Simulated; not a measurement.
# 6-layer 1T-CaBr2 (AA) in a perpendicular field, part 3 of 3

Aim: how the 6-layer 1T-CaBr2 (AA) screens a field along its normal, and what the field does to its bands. A positive field points along +c.

Plane-wave DFT, PBE-D3(BJ), built-in PAW.

So far, gap along the path (eV): step 3 (single point, field 0, start network) 4.47; step 4 (field 0.1 V/Å) 3.78; step 5 (field -0.1 V/Å) 3.78; step 6 (field 0.2 V/Å) 2.82.

### Step 7. Single point, field 0.3 V/Å

input.yaml reads:

```yaml
crystal:
  lattice:
    - [4.2137582626, 0.0, 0.0]
    - [-2.1068791313, 3.6492217009, 0.0]
    - [0.0, 0.0, 52.3887804338]
  atoms:
    - { symbol: Br, position: [0.6666666667, 0.3333333333, 0.1717925083] }
    - { symbol: Ca, position: [0.0, 0.0, 0.2019239249] }
    - { symbol: Br, position: [0.3333333333, 0.6666666667, 0.2319129618] }
    - { symbol: Br, position: [0.6666666667, 0.3333333333, 0.2912871835] }
    - { symbol: Ca, position: [0.0, 0.0, 0.3212357686] }
    - { symbol: Br, position: [0.3333333333, 0.6666666667, 0.3511863478] }
    - { symbol: Br, position: [0.6666666667, 0.3333333333, 0.4104703789] }
    - { symbol: Ca, position: [0.0, 0.0, 0.4404228673] }
    - { symbol: Br, position: [0.3333333333, 0.6666666667, 0.4703740661] }
    - { symbol: Br, position: [0.6666666667, 0.3333333333, 0.5296259339] }
    - { symbol: Ca, position: [0.0, 0.0, 0.5595771327] }
    - { symbol: Br, position: [0.3333333333, 0.6666666667, 0.5895296211] }
    - { symbol: Br, position: [0.6666666667, 0.3333333333, 0.6488136522] }
    - { symbol: Ca, position: [0.0, 0.0, 0.6787642314] }
    - { symbol: Br, position: [0.3333333333, 0.6666666667, 0.7087128165] }
    - { symbol: Br, position: [0.6666666667, 0.3333333333, 0.7680870382] }
    - { symbol: Ca, position: [0.0, 0.0, 0.7980760751] }
    - { symbol: Br, position: [0.3333333333, 0.6666666667, 0.8282074917] }
kpoints:
  mp_grid: { grid: [12, 12, 1] }
  band_path:
    path: [[0, 0, 0], [0.5, 0, 0], [0.33333333, 0.33333333, 0], [0, 0, 0]]
    npoints: 16
hamiltonian:
  xc: pbe
  dispersion: d3bj
scf:
  occupations: { method: fermi_dirac, width: 0.02585 }
  convergence: { dr2_threshold: 1.0e-10 }
efield:
  axis: 3
  dipole_correction: true
  ramp_position: 0.97
  ramp_width: 0.06
  amplitude: 0.3
output:
  write_potential: true
  write_density: true
  volumetric_format: npy
```

Command:

```console
$ dft run input.yaml --threads 4 --pin off --max-ram 16384MiB --backend cpu --events-out ev --progress --plain --runs-dir out
```

Numbers of over 12 decimals in the logs are rounded to 6 here.

Log:

```text
[...]
Crystal: 18 atoms, lattice volume = 805.579 Å³
Basis set: ecut = 420 eV, 15613 PW (Γ)
Bands: 90, of which v1, the nominal top of the filled ones, is band 72 counted from 1 (71 counted from 0)
Symmetry: 6 space group operations
k-points: 19 of 144 (time reversal used)
[...]
k-point 0: bands = [... 68 lower, 0.2205, 0.8149, 0.8634, 0.8634, 3.0417, 3.4772, 3.4772, 3.7145, ... 14 higher]
  k-point 1: bands = [... 68 lower, 0.2418, 0.7071, 0.8270, 0.8610, 3.2118, 3.4289, 3.5522, 3.7706, ... 14 higher]
  k-point 2: bands = [... 68 lower, 0.2179, 0.4442, 0.7307, 0.8646, 3.1870, 3.7227, 3.7536, 3.8077, ... 14 higher]
  k-point 18: bands = [... 68 lower, -0.1452, 0.0943, 0.2682, 0.4153, 3.7678, 3.9271, 3.9324, 4.3819, ... 14 higher]
[key lines of the parts left out:]
SCF converged after 11 iterations
Free energy (F): -44340.604970 eV
Fermi energy:    1.795496 eV
Dipole field:    D = 0.143836 V/Å  (p = 0.640346 e·Å, saw-weighted, corrected)
```

It took 2.7 min on 4 threads of Arm Neoverse V1, shared host; peak memory 2.9 GiB; 11 min of CPU time.

The dipole is 0.640 e·Å, and the gap 1.809 eV.

### Step 8. Response, atoms held

This step: plane-wave DFT, PBE-D3(BJ), built-in PAW; response to a field along the normal, atoms held.

The dipoles give the slope, and the difference of two potentials shows where the field is screened.

This step gave:

```yaml
equivalent_conductor_thickness_p_eps_0ae: 25.11 Å
distance_between_the_outer_atoms: 34.39 Å
```

Dipole of the cell against applied field:

```csv
applied field (V/Å),dipole of the cell (e·Å)
-0.100,-0.213
0.000,0
0.100,0.213
0.200,0.427
0.300,0.640
```

The local field over applied field oscillates, so the rows of the table below give means over windows of 6.26 Å about each position, cut where the curve ends. Its maxima inside the range that stand out by 2 % of the span (Å: value): 13.7: 0.454, 19.9: 0.453, 26.2: 0.452, 32.5: 0.453, 38.6: 0.453. Its minima: 10.5: 0.246, 16.9: 0.247, 23.0: 0.247, 29.3: 0.247, 35.5: 0.247, 41.9: 0.246.

Local field over the applied field, running mean. From the potentials at -0.1 and 0.1 V/Å; running mean over 2.8 Å. The local field over applied field by z; means over each step:

```csv
z (Å),local field over applied field
7.20,0.688
13.46,0.333
19.72,0.333
25.98,0.332
32.24,0.333
38.50,0.333
44.76,0.618
```

The induced electron density oscillates, so the rows of the table below give means over windows of 3.2 Å about each position, cut where the curve ends. Its maxima inside the range that stand out by 2 % of the span (Å: e/Å³ per V/Å): 8.0: 0.00340, 11.2: 0.00132, 14.6: 0.00272, 17.5: 0.00131, 20.7: 0.00289, 23.7: 0.00131, 26.9: 0.00288, 29.8: 0.00119, 33.2: 0.00288, 36.2: 0.00131, 39.4: 0.00287, 42.5: 0.00139. Its minima: 9.9: -0.00139, 13.0: -0.00287, 16.3: -0.00121, 19.2: -0.00288, 22.4: -0.00131, 25.5: -0.00288, 28.7: -0.00131, 31.9: -0.00273, 34.9: -0.00131, 38.0: -0.00290, 41.2: -0.00132, 44.4: -0.00340.

Electrons, planar mean, per unit field. The induced electron density by z; means over each step:

```csv
z (Å),induced electron density (e/Å³ per V/Å)
5.67,2.1e-4
8.87,9.3e-4
12.07,-5.8e-4
15.27,5.9e-4
18.47,-5.7e-4
21.67,5.9e-4
24.87,-5.1e-4
28.07,5.5e-4
31.27,-4.7e-4
34.47,5.2e-4
37.67,-4.0e-4
40.87,4.6e-4
44.07,-0.00123
47.27,-1.1e-4
```

The smaller of the gaps on the path and on the k-mesh, counted as 0 under 0.03 eV; in a wide-gap layer a fall can come from a state in the tilted vacuum. Table of gap by applied field:

```csv
applied field (V/Å),gap (eV)
-0.100,3.78
0.000,4.47
0.100,3.78
0.200,2.82
0.300,1.81
```

By hand: between -0.1 and 0.1 V/Å the dipole changes by 0.4268 e·Å, a slope of 2.134 e·Å²/V. A perfect conductor of thickness t has p = ε₀AEt, so t = 180.95 × 2.134 / 15.377 = 25.11 Å (e/ε₀ = 180.95 V·Å, A in Å²).

The induced dipole is that of a conductor 25.11 Å thick.

### Step 9. Results

```json
{
  "gap without field": "4.47 eV",
  "ionisation energy, upper face": "7.23 eV",
  "electron affinity, upper face": "2.76 eV",
  "equivalent conductor thickness, atoms held": "25.1 Å"
}
```

**Reading.** The induced dipole equals that of a perfect conductor 25.11 Å thick, while the outer atoms lie 34.39 Å apart; an out-of-plane ε follows only once a thickness t is chosen, by 1 − 1/ε = 25.11 Å / t. The gap goes from 4.47 eV to 1.81 eV at 0.3 V/Å. In a field the lowest empty level of a wide-gap layer can be a state in the vacuum, whose place depends on the cell. With the field reversed the gap is 3.78 eV at -0.1 V/Å. Semilocal functionals give gaps that are too small, and excitons are not included. Spin-orbit coupling is left out.

[Logs are printed without paths, hosts, clocks, repeated set-up lines and the standing remarks that a program may print on its own settings, such as how far it seeks lower states.]

[Hosts, paths, dates, database ids (printed as entryN), source tags and the programs' standing remarks are cut or masked in the printed files.]

[Maps of the electrostatic potential energy from the program leave out the sawtooth potential of an applied field or a dipole correction, so their vacuum need not be flat; planar profiles and work functions include it.]
